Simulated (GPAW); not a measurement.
```cif
data_sntese
_symmetry_space_group_name_H-M 'P 1'
_symmetry_Int_Tables_number 1
_cell_length_a 3.9752
_cell_length_b 3.9752
_cell_length_c 19.4109
_cell_angle_alpha 90.000
_cell_angle_beta 90.000
_cell_angle_gamma 120.000
_cell_volume 265.64
loop_
_atom_site_label
_atom_site_type_symbol
_atom_site_fract_x
_atom_site_fract_y
_atom_site_fract_z
_atom_site_occupancy
Te1 Te 0.66667 0.33333 0.41214 1
Sn2 Sn 0.00000 0.00000 0.50754 1
Se3 Se 0.33333 0.66667 0.58786 1
_calc_subject 'Work function of 1T-SnSeTe monolayer at several levels'
_calc_method 'GPAW, PAW setups; slab in vacuum (and 2 further levels or steps)'
_calc_program 'GPAW 26.7.0'
_calc_settings_of_one_run 'mode pw, cutoff 400 eV, PBE, k mesh (9, 9), fermi-dirac smearing, smearing width 0.05 eV, nbands 200, dipole on, probe 5.8 Å, vac 8 Å'
_calc_cost '9 runs, 13 min in all on 1 thread of Arm Neoverse V2, shared host (the runs of this entry)'
_calc_notes 'The relaxation of atoms and cell ran in a fully periodic cell without the dipole layer, so the atoms of this polar layer felt a small spurious field. The layer’s cell and atoms come from the relaxation; spin-orbit coupling and temperature are left out.'
_calc_work_function_upper_and_lower_face '5.399 and 5.032 eV'
_calc_dipole_along_the_normal '-0.0278 e Å'
```

[Logs are printed without paths, hosts, clocks, repeated set-up lines and the standing remarks that a program may print on its own settings, such as how far it seeks lower states.]

[Hosts, paths, dates, database ids (printed as entryN), source tags and the programs' standing remarks are cut or masked in the printed files.]
